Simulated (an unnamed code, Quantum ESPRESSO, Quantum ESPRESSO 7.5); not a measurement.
# Band edges of Cl-SnSn-Cl chair, 1 layer under strain

Wanted: deformation of the bands of Cl-SnSn-Cl chair, 1 layer, driven from Python.

Calculated with Quantum ESPRESSO 7.5; plane-wave DFT, PBE, GBRV ultrasoft pseudopotentials (geometry by the unnamed code with PAW datasets; geometry under PBE).

Report form: the programs' logs are mostly left out.

**1. The starting structure**

The cell holds 4 atoms: 2 Cl and 2 Sn. Cell: a = 4.587 Å, b = 4.587 Å, c = 20.747 Å, α = 90.0°, β = 90.0°, γ = 120.0°. Vacuum lies along c.

Structure file:

```cif
data_structure
_symmetry_space_group_name_H-M 'P 1'
_symmetry_Int_Tables_number 1
_cell_length_a 4.5870
_cell_length_b 4.5870
_cell_length_c 20.7467
_cell_angle_alpha 90.000
_cell_angle_beta 90.000
_cell_angle_gamma 120.000
_cell_volume 378.04
loop_
_atom_site_label
_atom_site_type_symbol
_atom_site_fract_x
_atom_site_fract_y
_atom_site_fract_z
_atom_site_occupancy
Cl1 Cl 0.66667 0.33333 0.36150 1
Sn2 Sn 0.66667 0.33333 0.47767 1
Sn3 Sn 0.33333 0.66667 0.52233 1
Cl4 Cl 0.33333 0.66667 0.63850 1
```

This sheet is a model structure: its symmetry is held, and its stability is not tested here.

**2. Relaxation with the unnamed code**

A relaxation in the unnamed code fixes the structure of this slab for the runs on it.

File input.yaml:

```yaml
crystal:
  lattice:
    - [4.587, 0.0, 0.0]
    - [-2.2935, 3.9724585272, 0.0]
    - [0.0, 0.0, 20.7466666667]
  atoms:
    - { symbol: Cl, position: [0.6666666667, 0.3333333333, 0.361503856] }
    - { symbol: Sn, position: [0.6666666667, 0.3333333333, 0.4776670951] }
    - { symbol: Sn, position: [0.3333333333, 0.6666666667, 0.5223329049] }
    - { symbol: Cl, position: [0.3333333333, 0.6666666667, 0.638496144] }
kpoints:
  mp_grid: { grid: [6, 6, 1] }
hamiltonian:
  xc: pbe
scf:
  occupations: { method: fermi_dirac, width: 0.05 }
  convergence: { dr2_threshold: 1.0e-08 }
efield:
  axis: 3
  dipole_correction: true
  ramp_position: 0.97
  ramp_width: 0.04
relax:
  f_tol: 0.01
  cell: { fix: [c, alpha, beta] }
output:
  write_potential: true
  write_density: true
  volumetric_format: npy
```

The run is started by

```bash
> dft run input.yaml --threads 4 --pin off --max-ram 8192MiB --backend cpu --events-out ev --progress --plain --runs-dir out
```

Wall time 8.6 s (4 threads of Arm Neoverse V2, shared host); peak memory 0.68 GiB; 32 s of CPU time.

Relaxation path:

```csv
step,energy less that of the first step (eV),largest force component (eV/Å),pressure (GPa),volume (Å³)
1,0.0000,0.6070,0.30,378.04
2,-0.1693,0.3175,0.77,404.86
3,-0.2371,0.5746,0.12,441.27
4,-0.2563,0.1926,0.07,438.18
5,-0.2589,0.0051,-0.01,440.40
6*,-0.2625,0.0076,0.00,440.40
```

Relaxation steps marked * repeat the geometry before them on a plane-wave basis chosen anew for their cell, so energy and pressure can jump there.

```csv
cell as run,before,after,change
a (Å),4.587,4.951,+7.9 %
b (Å),4.587,4.951,+7.9 %
```

The atoms that moved most (Å, along periodic axes as changes of fractional coordinates times the final cell, across vacuum about the mean position):

```csv
atom,dx,dy,dz,length
Cl1,0.000,0.000,0.166,0.166
Cl4,0.000,0.000,-0.166,0.166
Sn3,0.000,0.000,-0.134,0.134
Sn2,0.000,0.000,0.134,0.134
```

Final coordinates:

```cif
data_structure
_symmetry_space_group_name_H-M 'P 1'
_symmetry_Int_Tables_number 1
_cell_length_a 4.9509
_cell_length_b 4.9509
_cell_length_c 20.7467
_cell_angle_alpha 90.000
_cell_angle_beta 90.000
_cell_angle_gamma 120.000
_cell_volume 440.40
loop_
_atom_site_label
_atom_site_type_symbol
_atom_site_fract_x
_atom_site_fract_y
_atom_site_fract_z
_atom_site_occupancy
Cl1 Cl 0.66667 0.33333 0.36951 1
Sn2 Sn 0.66667 0.33333 0.48411 1
Sn3 Sn 0.33333 0.66667 0.51589 1
Cl4 Cl 0.33333 0.66667 0.63050 1
```

Numbers from this step:

- free energy: -14209.7754 eV
- energy at zero smearing: -14209.7731 eV
- smearing term TS: 0.004465 eV
- Fermi energy: -3.239 eV
- symmetry operations: 6
- work function of the upper face: 6.428 eV
- work function of the lower face: 6.428 eV
- dipole along the normal: 4.40e-7 e·Å

**3. The script**

Under ESM bc1 levels count from the vacuum, or from the mean of the two vacuum levels where the sheet has a dipole, so band edges at unlike strains can be compared.

Level of this step: plane-wave DFT, PBE, GBRV ultrasoft pseudopotentials (Quantum ESPRESSO 7.5).

File run.py:

```python
import json
import numpy as np
from ase import Atoms
from ase.calculators.espresso import Espresso, EspressoProfile

profile = EspressoProfile(command='mpirun -n 4 pw.x -nk 4', pseudo_dir='../pseudo')
pseudopotentials = {'Cl': 'cl_pbe_v1.4.uspp.F.UPF', 'Sn': 'sn_pbe_v1.4.uspp.F.UPF'}
system = {'ecutwfc': 40, 'ecutrho': 200, 'occupations': 'smearing', 'smearing': 'fd', 'degauss': 0.002}


def calculator(name, kpts, **extra):
    data = dict(control=dict(tprnfor=True, verbosity='high', disk_io='none'),
                system=system | extra,
                electrons=dict(conv_thr=1e-09, mixing_beta=0.4, mixing_mode='plain',
                               electron_maxstep=100))
    return Espresso(profile=profile, directory=name, pseudopotentials=pseudopotentials, kpts=kpts, input_data=data)


def centre(atoms):
    z = atoms.positions[:, 2]
    atoms.positions[:, 2] -= (z.max() + z.min()) / 2  # ESM wants the slab about z = 0
    return atoms

sheet = Atoms(
    ['Cl', 'Sn', 'Sn', 'Cl'],
    scaled_positions=[
        [0.6666666667, 0.3333333333, 0.3695050002],
        [0.6666666667, 0.3333333333, 0.4841139456],
        [0.3333333333, 0.6666666667, 0.5158860474],
        [0.3333333333, 0.6666666667, 0.6304950068]],
    cell=[
        [4.950873869299, 0.000000000000, 0.000000000000],
        [-2.475436934649, 4.287582541745, 0.000000000000],
        [0.000000000000, 0.000000000000, 20.746666666700]],
    pbc=True)

rows = []
for strain in [-0.03, -0.015, 0.0, 0.015, 0.03]:
    atoms = sheet.copy()
    atoms.set_cell(sheet.cell.array * [[1 + strain], [1 + strain], [1]], scale_atoms=True)
    atoms = centre(atoms)
    atoms.calc = calculator(f's{strain:+.3f}', (12, 12, 1), assume_isolated='esm', esm_bc='bc1', nbnd=25)
    energy = atoms.get_potential_energy()
    levels = np.array([atoms.calc.get_eigenvalues(kpt=i) for i in range(len(atoms.calc.get_ibz_k_points()))])
    top, bottom = levels[:, 20].max(), levels[:, 21].min()
    direct = (levels[:, 21] - levels[:, 20]).min()
    rows.append([strain, energy, top, bottom, direct])
    print(f'strain {strain:+.3f}: E = {energy:.5f} eV, valence top {top:.3f}, conduction bottom {bottom:.3f}, '
          f'gap {bottom - top:.3f}, least direct gap {direct:.3f} eV')

x, energy, top, bottom, direct = np.array(rows).T
area = np.linalg.norm(np.cross(*sheet.cell[:2]))
stiffness = np.polyfit(x, energy, 2)[0] / area * 16.0218  # C11 + C12, heights clamped
print(f'valence and conduction edges move by {np.polyfit(x, top, 1)[0]:.2f} and {np.polyfit(x, bottom, 1)[0]:.2f} eV per unit biaxial strain')
print(f'C11 + C12 with clamped heights: {stiffness:.1f} N/m')
json.dump(dict(rows=rows, stiffness=stiffness), open('result.json', 'w'))
```

The run is started by

```bash
> OMP_NUM_THREADS=1 python run.py
```

Numbers from this step:

```
biaxial stiffness : 29.79 N/m
```

Band edge from the vacuum level against biaxial strain:

```csv
biaxial strain (%),valence top (eV),conduction bottom (eV)
-3.00,-6.47,-6.47
-1.50,-6.46,-6.46
0.00,-6.44,-6.44
1.50,-6.41,-6.41
3.00,-6.38,-6.38
```

Gap against biaxial strain:

```csv
biaxial strain (%),on the mesh (eV),least direct (eV)
-3.00,0,0
-1.50,0,0
0.00,0,0
1.50,0,0
3.00,0,0
```

The energy over the lowest by biaxial strain:

```csv
biaxial strain (%),energy over the lowest (meV)
-3.00,33.0
-1.50,5.96
0.00,0
1.50,11.7
3.00,38.0
```

**4. Running the series: LDA, GBRV ultrasoft**

Level of this step: plane-wave DFT, LDA, GBRV ultrasoft pseudopotentials (Quantum ESPRESSO 7.5).

run.py is the input of step 3 with these lines changed:

```diff
@@ -6,3 +6,3 @@
 profile = EspressoProfile(command='mpirun -n 4 pw.x -nk 4', pseudo_dir='../pseudo')
-pseudopotentials = {'Cl': 'cl_pbe_v1.4.uspp.F.UPF', 'Sn': 'sn_pbe_v1.4.uspp.F.UPF'}
+pseudopotentials = {'Cl': 'cl_lda_v1.4.uspp.F.UPF', 'Sn': 'sn_lda_v1.4.uspp.F.UPF'}
 system = {'ecutwfc': 40, 'ecutrho': 200, 'occupations': 'smearing', 'smearing': 'fd', 'degauss': 0.002}
```

The run is started by

```bash
> OMP_NUM_THREADS=1 python run.py
```

Read from the output:

- biaxial stiffness: 24.25 N/m

Table of band edge from the vacuum level by biaxial strain:

```csv
biaxial strain (%),valence top (eV),conduction bottom (eV)
-3.00,-6.64,-6.64
-1.50,-6.63,-6.63
0.00,-6.61,-6.61
1.50,-6.58,-6.58
3.00,-6.56,-6.56
```

Gap against biaxial strain:

```csv
biaxial strain (%),on the mesh (eV),least direct (eV)
-3.00,0,0
-1.50,0,0
0.00,0,0
1.50,0,0
3.00,0,0
```

Energy over the lowest against biaxial strain:

```csv
biaxial strain (%),energy over the lowest (meV)
-3.00,0
-1.50,24.0
0.00,65.5
1.50,121
3.00,189
```

**5. The arithmetic**

Under equal strain ε in the plane, E = A (C11 + C12) ε². From the points at ±1.5 %: d²E/dε² = (5.96 + 11.65 − 2 × 0.00) meV / 0.015² = 78 eV, and 78/(2 × 21.227 Å²) × 16.02 = 30 N/m.

**6. Summary of results**

| Quantity | Value |
| --- | --- |
| C11 + C12, heights clamped, PBE, GBRV ultrasoft | 30 N/m |
| C11 + C12, heights clamped, LDA, GBRV ultrasoft | 24 N/m |

The sheet's biaxial stiffness comes to 30 N/m (PBE, GBRV ultrasoft). Valence and conduction bands touch at every strain; there is no gap. Heights are clamped under strain, which makes a sheet with several atomic planes too stiff. Zero strain is the PBE cell; under LDA the energy is lowest at or beyond the end of the range, so its stiffness is taken away from its own minimum. Semilocal gaps are too small. Spin-orbit coupling is left out; depending on the atoms that carry the levels of interest, it can split and shift them by tens to hundreds of meV.

[Logs are printed without paths, hosts, clocks, repeated set-up lines and the standing remarks that a program may print on its own settings, such as how far it seeks lower states.]

[Hosts, paths, dates, database ids (printed as entryN), source tags and the programs' standing remarks are cut or masked in the printed files.]

[Maps of the electrostatic potential energy from the unnamed code leave out the sawtooth potential of an applied field or a dipole correction, so their vacuum need not be flat; planar profiles and work functions include it.]
